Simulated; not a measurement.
## 2H-CrTe2 monolayer in a perpendicular field

What dipole does a perpendicular field induce in the 2H-CrTe2 monolayer, and does the gap follow? A positive field points along +c.

Main program and level: unnamed code; plane-wave DFT, PBE-D3(BJ), built-in PAW (set soft_1); PAW set soft_1.

**1. The structure**

The cell holds 3 atoms: 2 Te and 1 Cr. Cell: a = 3.690 Å, b = 3.690 Å, c = 37.355 Å, α = 90.0°, β = 90.0°, γ = 120.0°. Vacuum lies along c.

**2. Relaxing the slab**

The starting cell is a guess, so the in-plane lattice and the atoms are relaxed first, with the slab cut off from its images along the normal.

input.yaml reads:

```yaml
crystal:
  lattice:
    - [3.69, 0.0, 0.0]
    - [-1.845, 3.19563374, 0.0]
    - [0.0, 0.0, 37.3553769996]
  atoms:
    - { symbol: Te, position: [0.3333333333, 0.6666666667, 0.4577654242] }
    - { symbol: Cr, position: [0.0, 0.0, 0.5] }
    - { symbol: Te, position: [0.3333333333, 0.6666666667, 0.5422345758] }
  periodic: [true, true, false]
kpoints:
  mp_grid: { grid: [12, 12, 1] }
hamiltonian:
  xc: pbe
  dispersion: d3bj
  pseudopotentials: { kind: paw, paw: { folder: soft_1 } }
scf:
  occupations: { method: fermi_dirac, width: 0.05 }
  convergence: { dr2_threshold: 1.0e-09 }
relax:
  f_tol: 0.004
  max_steps: 90
  cell: {}
output:
  write_potential: true
  write_density: true
  volumetric_format: npy
```

Run with:

```bash
> dft run input.yaml --threads 2 --pin off --max-ram 3072MiB --backend cpu --events-out ev --progress --plain --runs-dir out
```

Numbers of over 12 decimals in the logs are rounded to 6 here.

The program printed:

```text
Warning: relax.cell: scf.convergence.dr2_threshold = 1e-9 eV is looser than the 1.73346332525e-10 eV advised for a relaxation that steers and ends on the stress (1e-10 eV for each atom of the cell: 3, times the square of relax.cell.stress_2d_tol = 0.05 N/m over 13.2 Å (the atoms' height at the walk's start and 5 Å past either face), 3.801e-2 GPa, over a crystal's default 0.05). What an SCF threshold leaves in a stress goes as its square root, and in the free energy as the threshold itself, and one threshold admits the most on a small cell: [figures from the program's tests cut] Set scf.convergence.dr2_threshold to 1.73346332525e-10 eV or tighter. [rest of the remark cut]
Engine: dft, aarch64-unknown-linux-gnu
Pseudopotentials: kind: paw
Pseudopotential: Te, paw, valence charge 16, recommended cutoff 420 eV (normal), soft_1/Te.paw
Pseudopotential: Cr, paw, valence charge 14, recommended cutoff 420 eV (normal), soft_1/Cr.paw
Functional definition: PBE
  parameter kappa = 0.804
  parameter beta = 0.066725
  exchange = pbe_x(kappa = kappa, mu = beta*pi^2/3)
  correlation = pbe_c(beta = beta)
Crystal: 3 atoms, lattice volume = 440.490 Å³
Basis set: ecut = 420 eV, 8669 PW (Γ), exchange–correlation on 50×50×500 points (8 copies of the dense FFT grid, shifted against one another)
Bands: 28, of which v1, the nominal top of the filled ones, is band 23 counted from 1 (22 counted from 0)
Symmetry: 12 space group operations
Space group: P-6m2 (ITA 187), of the structure as read, at distance tolerance 7.6e-5 Å
k-points: 19 of 144 (time reversal used)
Non-local potential: Te, projectors of the file, l = 0: 2, l = 1: 2, l = 2: 2, l = 3: 1
Non-local potential: Cr, projectors of the file, l = 0: 3, l = 1: 2, l = 2: 3, l = 3: 1
PAW form: soft (Blöchl's): semilocal exchange-correlation on the pseudo side does not see the compensation charge
PAW one-centre angular grid: Te, 590 points (default); XC on 64 Gauss nodes
PAW one-centre angular grid: Cr, 590 points (default); XC on 64 Gauss nodes
Initial density: superposition of atomic densities (neutral atoms: chi_scale 0, normalization atom)
Initial wavefunctions: pseudopotential atomic-orbital guess
Functional: x = pbe(κ = 0.804, μ = 0.219515), c = pbe(β = 0.066725)
SCF iter   1: F=—  HF=-17340.887466 eV  |F-HF|=—  |Δ(HF+E_count)|=         —  Δρ=5.63e-2  dr2=1.71e1  ethr=3.10e-3  ⟨swp⟩=17.7  Hψ=3951  notcnv=0
preconditioner: auto → LDOS  [insulator: Δε(μ)=0.124 eV  Ē_g=7.158 eV  σ=0.050 eV  W_gap=0.54  n_scr=22 (ndim 8)  ℏωp=7.5 eV  f_vac=0.796  D(μ)=0.31/eV (n_scr^D=4)  ε∞_Penn≈2.1  β→1.0]
SCF iter   2: F=—  HF=-17394.429584 eV  |F-HF|=—  |Δ(HF+E_count)|=    5.35e1  Δρ=2.67e-1  dr2=4.04e2  ethr=3.10e-3  ⟨swp⟩=6.9  Hψ=2195  notcnv=0  defer=1  recentre
SCF iter   3: F=—  HF=-17339.138878 eV  |F-HF|=—  |Δ(HF+E_count)|=    5.53e1  Δρ=1.60e-2  dr2=9.98e-1  ethr=3.10e-3  ⟨swp⟩=5.9  Hψ=1905  notcnv=0  defer=6
SCF iter   4: F=—  HF=-17339.039514 eV  |F-HF|=—  |Δ(HF+E_count)|=   9.94e-2  Δρ=5.96e-3  dr2=2.81e-1  ethr=2.17e-3  ⟨swp⟩=4.2  Hψ=1446  notcnv=0  defer=3
SCF iter   5: F=—  HF=-17338.950017 eV  |F-HF|=—  |Δ(HF+E_count)|=   8.95e-2  Δρ=1.23e-3  dr2=1.40e-2  ethr=6.11e-4  ⟨swp⟩=4.5  Hψ=1505  notcnv=0  defer=3
SCF iter   6: F=—  HF=-17338.947047 eV  |F-HF|=—  |Δ(HF+E_count)|=   2.97e-3  Δρ=5.92e-4  dr2=2.35e-3  ethr=3.04e-5  ⟨swp⟩=4.6  Hψ=1425  notcnv=0  defer=3
SCF iter   7: F=—  HF=-17338.946696 eV  |F-HF|=—  |Δ(HF+E_count)|=   3.50e-4  Δρ=2.57e-4  dr2=1.56e-4  ethr=5.10e-6  ⟨swp⟩=3.9  Hψ=1028  notcnv=0  defer=5
SCF iter   8: F=—  HF=-17338.946677 eV  |F-HF|=—  |Δ(HF+E_count)|=   1.97e-5  Δρ=6.48e-5  dr2=1.72e-5  ethr=3.40e-7  ⟨swp⟩=3.2  Hψ=1144  notcnv=0  defer=4
SCF iter   9: F=—  HF=-17338.946687 eV  |F-HF|=—  |Δ(HF+E_count)|=   1.06e-5  Δρ=7.57e-6  dr2=2.19e-7  ethr=3.75e-8  ⟨swp⟩=2.3  Hψ=724  notcnv=0  defer=3
SCF iter  10: F=—  HF=-17338.946663 eV  |F-HF|=—  |Δ(HF+E_count)|=   2.38e-5  Δρ=4.43e-6  dr2=9.24e-8  ethr=4.76e-10  ⟨swp⟩=4.0  Hψ=1249  notcnv=0  defer=3
SCF iter  11: F=—  HF=-17338.946663 eV  |F-HF|=—  |Δ(HF+E_count)|=   1.68e-8  Δρ=1.06e-6  dr2=6.22e-9  ethr=2.01e-10  ⟨swp⟩=2.6  Hψ=688  notcnv=0  defer=3
SCF iter  12: F=-17338.946663 eV  HF=-17338.946663 eV  |F-HF|=3.13e-9  |Δ(HF+E_count)|=   8.99e-9  Δρ=1.35e-7  dr2=1.46e-10  ethr=2.17e-12  ⟨swp⟩=12.9  Hψ=4173  notcnv=0
SCF 1 converged in 12 iterations: F = -17338.946663 eV  dr2 = 1.46e-10
  greatest PAW one-centre occupation: 1.000 electrons in one spin orbital (limit 2), on the Cr atom at site 1 (counted from 0), in its partial waves of l = 0
relax step   1: F+E_penalty+E_count = -17338.94666339 eV  Δ(F+E_penalty+E_count) = +0.000e0 eV  max|allowed force component| = 8.065e-1 eV/Å  Δτ_max = 0.0000 Å  P = -4.869 N/m  Ω = 440.490 Å³  fix = [c, alpha, beta]  reactions: c -0.000 N/m  (12 SCF iters, accepted)
Crystal: 3 atoms, lattice volume = 414.141 Å³
Basis set: ecut = 420 eV, 7955 PW (Γ), exchange–correlation on 50×50×500 points (8 copies of the dense FFT grid, shifted against one another)
Initial density: handed on by an earlier stage of this run
Initial wavefunctions: those handed on with the density
iter 1 solved again at ethr=9.46e-4 eV; its pass at ethr=3.10e-3 eV (dr2=4.35e-1 eV) is discarded
SCF iter   1: F=—  HF=-17339.135740 eV  |F-HF|=—  |Δ(HF+E_count)|=         —  Δρ=9.14e-3  dr2=4.42e-1  ethr=9.46e-4  ⟨swp⟩=2.0  Hψ=4178  notcnv=0
preconditioner: auto → Resta (q_TF=auto, 1.892 Å⁻¹)  ε∞=2.5  [insulator: Δε(μ)=0.567 eV  Ē_g=6.235 eV  σ=0.050 eV  W_gap=0.99  n_scr=22 (ndim 8)  ℏωp=7.7 eV  f_vac=0.787  D(μ)=0.01/eV (n_scr^D=0)  ε∞_Penn≈2.5  vacuum switching on, ρ_ref=2.8e-3 e/Å³]
SCF iter   2: F=—  HF=-17339.557197 eV  |F-HF|=—  |Δ(HF+E_count)|=   4.21e-1  Δρ=3.47e-2  dr2=7.99e0  ethr=9.46e-4  ⟨swp⟩=3.7  Hψ=1202  notcnv=0  recentre
preconditioner: auto → LDOS  [insulator: Δε(μ)=0.427 eV  Ē_g=5.960 eV  σ=0.050 eV  W_gap=0.97  n_scr=22 (ndim 8)  ℏωp=7.7 eV  f_vac=0.788  D(μ)=0.07/eV (n_scr^D=2)  ε∞_Penn≈2.7  β→1.0]
SCF iter   3: F=—  HF=-17339.114238 eV  |F-HF|=—  |Δ(HF+E_count)|=   4.43e-1  Δρ=6.80e-3  dr2=2.59e-1  ethr=9.46e-4  ⟨swp⟩=4.1  Hψ=1447  notcnv=0  defer=4
SCF iter   4: F=—  HF=-17339.098050 eV  |F-HF|=—  |Δ(HF+E_count)|=   1.62e-2  Δρ=1.51e-3  dr2=8.33e-3  ethr=5.62e-4  ⟨swp⟩=2.2  Hψ=757  notcnv=0  defer=4
SCF iter   5: F=—  HF=-17339.096579 eV  |F-HF|=—  |Δ(HF+E_count)|=   1.47e-3  Δρ=2.50e-4  dr2=1.49e-4  ethr=1.81e-5  ⟨swp⟩=3.5  Hψ=1016  notcnv=0  defer=4
SCF iter   6: F=—  HF=-17339.096545 eV  |F-HF|=—  |Δ(HF+E_count)|=   3.39e-5  Δρ=8.84e-5  dr2=5.59e-5  ethr=3.25e-7  ⟨swp⟩=4.5  Hψ=1249  notcnv=0  defer=4
[...]
relax step  16: F+E_penalty+E_count = -17339.31341349 eV  Δ(F+E_penalty+E_count) = -3.920e-4 eV  max|allowed force component| = 1.783e-2 eV/Å  Δτ_max = 0.0001 Å  P = -0.106 N/m  Ω = 393.821 Å³  energy of the carried Pulay correction = +1.952e-3 eV  fix = [c, alpha, beta]  reactions: c -0.000 N/m  (7 SCF iters, accepted)
relax step  17: F+E_penalty+E_count = -17339.31344873 eV  Δ(F+E_penalty+E_count) = -3.524e-5 eV  max|allowed force component| = 2.122e-2 eV/Å  Δτ_max = 0.0005 Å  P = -0.026 N/m  Ω = 393.717 Å³  energy of the carried Pulay correction = +1.957e-3 eV  fix = [c, alpha, beta]  reactions: c -0.000 N/m  (7 SCF iters, accepted)
relax step  18: F+E_penalty+E_count = -17339.31351664 eV  Δ(F+E_penalty+E_count) = -6.791e-5 eV  max|allowed force component| = 1.097e-2 eV/Å  Δτ_max = 0.0020 Å  P = +0.064 N/m  Ω = 393.424 Å³  energy of the carried Pulay correction = +1.970e-3 eV  fix = [c, alpha, beta]  reactions: c +0.000 N/m  (8 SCF iters, accepted)
relax step  19: F+E_penalty+E_count = -17339.31352093 eV  Δ(F+E_penalty+E_count) = -4.294e-6 eV  max|allowed force component| = 1.865e-3 eV/Å  Δτ_max = 0.0005 Å  P = -0.016 N/m  Ω = 393.407 Å³  energy of the carried Pulay correction = +1.970e-3 eV  fix = [c, alpha, beta]  reactions: c -0.000 N/m  (5 SCF iters, accepted)
Basis set: ecut = 420 eV, 7691 PW (Γ), exchange–correlation on 48×48×500 points (8 copies of the dense FFT grid, shifted against one another)
Initial wavefunctions: pseudopotential atomic-orbital guess (no wavefunctions were taken with the density)
iter 1 solved again at ethr=3.01e-6 eV; its pass at ethr=3.10e-3 eV (dr2=1.38e-3 eV) is discarded
SCF iter   1: F=—  HF=-17339.311539 eV  |F-HF|=—  |Δ(HF+E_count)|=         —  Δρ=5.52e-5  dr2=2.97e-6  ethr=3.01e-6  ⟨swp⟩=5.9  Hψ=5784  notcnv=0
eigensolver tolerance schedule: the retry pair's looser diagonalisation over-reported the residual by 465.47 of it (diagonalisation noise at 0.83 of the residual, at the tolerance the schedule requests for it); recorded, not acted on — ethr = c·dr2/N_el stays at c = 1.0e-1
SCF iter   2: F=—  HF=-17339.311548 eV  |F-HF|=—  |Δ(HF+E_count)|=   9.33e-6  Δρ=6.23e-5  dr2=1.51e-5  ethr=6.45e-9  ⟨swp⟩=4.1  Hψ=1359  notcnv=0
SCF iter   3: F=—  HF=-17339.311556 eV  |F-HF|=—  |Δ(HF+E_count)|=   7.87e-6  Δρ=1.26e-4  dr2=1.08e-4  ethr=6.45e-9  ⟨swp⟩=3.5  Hψ=1112  notcnv=0  recentre
SCF iter   4: F=—  HF=-17339.311549 eV  |F-HF|=—  |Δ(HF+E_count)|=   7.30e-6  Δρ=1.14e-5  dr2=3.07e-7  ethr=6.45e-9  ⟨swp⟩=3.2  Hψ=1143  notcnv=0
SCF iter   5: F=—  HF=-17339.311549 eV  |F-HF|=—  |Δ(HF+E_count)|=   4.12e-8  Δρ=2.01e-6  dr2=1.16e-8  ethr=6.68e-10  ⟨swp⟩=3.2  Hψ=858  notcnv=0
SCF iter   6: F=—  HF=-17339.311549 eV  |F-HF|=—  |Δ(HF+E_count)|=   3.89e-9  Δρ=7.93e-7  dr2=1.38e-9  ethr=2.52e-11  ⟨swp⟩=4.1  Hψ=1294  notcnv=0
SCF iter   7: F=-17339.311549 eV  HF=-17339.311549 eV  |F-HF|=8.73e-11  |Δ(HF+E_count)|=  1.46e-10  Δρ=2.67e-7  dr2=3.53e-10  ethr=2.17e-12  ⟨swp⟩=16.1  Hψ=4292  notcnv=0
WARN: dispersion: an atom stands within reach of a switch of its C6 between two reference coordination numbers of its element: through that C6 alone, e_disp changes by 0.025 eV or more while the distances to its neighbours run over a stretch of 0.05 Å that contains this geometry (sites counted from 0 in the run's list of atoms or, in a supercell that it derives, in that cell's: here a list of 3) — site 1 (Cr): coordination number 6.168 (about 5.97 to 6.37 with every neighbour 0.05 Å farther or nearer), switch near 6.223 between the references 1.827 (weight 0.98) and 10.619 (weight 0.02), e_disp changing by some 0.20 eV. [rest of the remark cut]
SCF 20 converged in 7 iterations: F = -17339.311549 eV  dr2 = 3.53e-10
relax step  20: F+E_penalty+E_count = -17339.31154897 eV  Δ(F+E_penalty+E_count) = +1.972e-3 eV  max|allowed force component| = 1.016e-3 eV/Å  Δτ_max = 0.0000 Å  P = -0.017 N/m  Ω = 393.407 Å³  fix = [c, alpha, beta]  reactions: c -0.000 N/m  stress off target by 1.67e-2 N/m on what of the cell is left free  SCF on the basis re-selected at this cell (its energy is not comparable with the rows above)  (7 SCF iters)
basis re-selected at this cell: Δ(F+E_penalty+E_count) = +1.972e-3 eV, ΔP = -0.001 N/m vs the last step (what re-selecting the basis moved, of the pressure what is left beyond the Pulay correction that the steps carried, after the strain that the cell walked since its last selection, with what the two solves' SCF thresholds leave and, on support functions, any second-order correction that the steps lacked; it is no measure of the basis error at this ecutwfc). The dense FFT grid was sized anew with the basis: this SCF ran on 24×24×250 points, the steps before it on 25×25×250, so part of this shift can come from that change (see relax.cell in the input reference). [rest of the remark cut]
WARN: The output density's exchange-correlation potential varies sharply where the density is thin. Do not read a vacuum level from v_tot or v_xc, or from such a field of the output density. On a cell that repeats whose density bears no net charge and no dipole along the vacuum's axis use v_es (v_loc + v_h of the components); under efield.dipole_correction with no amplitude use v_es + v_field, which holds any externa [...]
SCF converged after 7 iterations
Free energy (F): -17339.311549 eV
Harris-Foulkes:  -17339.311549 eV  (|F-HF|=8.73e-11)
Internal energy: -17339.311306 eV  (E = F + TS)
E sigma→0 (E₀):  -17339.311427 eV
Entropy (-TS):   -0.000243 eV (-0.081 meV/atom)
Fermi energy:    -4.547484 eV
--- Per-component energies (eV) ---
  E_band       = -1428.465277
  E_kinetic    = 648.600179
  E_local      = -142554.367236  (includes V_loc(G=0)·N_el)
  E_nonlocal   = 175.927616
  E_hartree    = 70858.822506
  E_xc         = -360.357533
  E_vxc        = -350.754077  (∫ρ·V_xc dr)
  E_paw        = -10563.357286  (= ΣΔE_a)
  E_vpaw       = -1065.515556  (= ΣTr[D̂ρ^β])
  E_aug_tail   = 0.000940  (compensation charges beyond the density's cutoff)
  E_ewald      = 64456.644651
  E_disp       = -1.225143  (pairwise vdW)
  E_smearing   = -0.000243  (= −TS)
  E_closure    = 0.000000  (closes the sum)
  Σ components = -17339.311549   (vs F -17339.311549, Δ=0.00e0)
--- Forces (eV/Å), atoms counted from 1 ---
  atom   1  Te    -0.00000000     0.00000000     0.00101610
  atom   2  Cr     0.00000000     0.00000000     0.00000000
  atom   3  Te    -0.00000000     0.00000000    -0.00101610
  max |Σ_I F_I| component: 3.29e-16 eV/Å
--- 2D stress c σ (N/m, compression-positive) ---
       -0.016681       0.000000       0.000000
        0.000000      -0.016681      -0.000000
        0.000000      -0.000000      -0.000000
  P = ½ c Tr σ = -0.0167 N/m
--- Band table (eV; the first three rows and the last of 19) ---
  k-point 0: bands = [... 19 lower, -6.0289, -5.4476, -5.4476, -5.0715, -1.7452, -1.7452, -1.7423, -1.7423, ... 1 higher]
  k-point 1: bands = [... 19 lower, -5.9872, -5.5374, -5.4691, -5.0801, -2.3280, -2.2657, -1.9756, -1.7625, ... 1 higher]
  k-point 2: bands = [... 19 lower, -5.8691, -5.7712, -5.6625, -5.1415, -3.2349, -3.0459, -2.5116, -1.8067, ... 1 higher]
  k-point 18: bands = [... 19 lower, -8.0950, -7.6679, -6.0832, -4.8120, -4.2860, -3.5551, -3.3797, -1.8445, ... 1 higher]
  the weakly bound empty levels are not read free of the cell's end (no_gap_told)
--- Relaxed structure (19 steps of the walk, 13 accepted, 1 SCFs on fresh bases) ---
  F+E_penalty+E_count = -17339.31154897 eV   max|allowed force component| = 1.016e-3 eV/Å   (the final SCF, on the basis selected at the relaxed cell)
  cell:  # Å, volume = 393.4066 Å³
    - [3.487217, -1.1256721275971526e-17, 0]
    - [-1.743608, 3.020018, 0]
    - [0, 0, 37.3553769996]
  atoms:
    - { symbol: Te, position: [0.333333, 0.666667, 0.454148] }
    - { symbol: Cr, position: [0, -2.878355989888597e-17, 0.500000] }
    - { symbol: Te, position: [0.333333, 0.666667, 0.545852] }
```

Elapsed: 3.2 min, on 2 threads of Arm Neoverse V2, shared host; peak memory 0.66 GiB; 6.4 min of CPU time.

Relaxation path:

```
step  energy less that of the first step (eV)  largest force component (eV/Å)  volume (Å³)
   1                                   0.0000                          0.8065       440.49
   2                                  -0.1499                          1.1134       414.14
   3                                  -0.3320                          0.4662       400.05
   4                                  -0.1835                          0.1861       375.95
   5                                  -0.2153                          1.2911       388.20
   6                                  -0.3493                          0.2591       399.02
   7                                  -0.1904                          0.0429       383.95
   8                                  -0.3288                          1.9188       391.62
   9                                  -0.3546                          0.2594       397.64
  10                                  -0.2300                          1.7166       387.70
  11                                  -0.3599                          0.2228       396.41
  12                                  -0.3409                          1.5300       391.25
  13                                  -0.3626                          0.1933       395.62
  14                                  -0.3653                          0.2653       393.02
  15                                  -0.3664                          0.0566       394.28
  16                                  -0.3668                          0.0178       393.82
  17                                  -0.3668                          0.0212       393.72
  18                                  -0.3669                          0.0110       393.42
  19                                  -0.3669                          0.0019       393.41
 20*                                  -0.3649                          0.0010       393.41
```

Relaxation steps marked * repeat the geometry before them on a plane-wave basis chosen anew for their cell, so energy and pressure can jump there. Relaxation steps 4, 5, 7, 8, 10, 12 were tried and not accepted.

The run keeps the 12 symmetry operations that it works with, so distortions that break them were not tested.

```
cell as run  before  after  change
      a (Å)   3.690  3.487  -5.5 %
      b (Å)   3.690  3.487  -5.5 %
```

The atoms that moved most (Å, along periodic axes as changes of fractional coordinates times the final cell, across vacuum about the mean position):

```
atom     dx     dy      dz  length
 Te3  0.000  0.000   0.135   0.135
 Te1  0.000  0.000  -0.135   0.135
```

The relaxed structure:

```xyz
3
Lattice="3.4872 0.0000 0.0000 -1.7436 3.0200 0.0000 0.0000 0.0000 37.3554" Properties=species:S:1:pos:R:3
Te    0.0000    2.0133   16.9649
Cr    0.0000    0.0000   18.6777
Te    0.0000    2.0133   20.3905
```

This step gave:

```
energy at zero smearing : -17339.3114 eV
```

The lattice constant a goes from 3.690 to 3.487 Å.

(Continued in part 2 of 2.)

[Logs are printed without paths, hosts, clocks, repeated set-up lines and the standing remarks that a program may print on its own settings, such as how far it seeks lower states.]

[Hosts, paths, dates, database ids (printed as entryN), source tags and the programs' standing remarks are cut or masked in the printed files.]

[Maps of the electrostatic potential energy from the program leave out the sawtooth potential of an applied field or a dipole correction, so their vacuum need not be flat; planar profiles and work functions include it.]
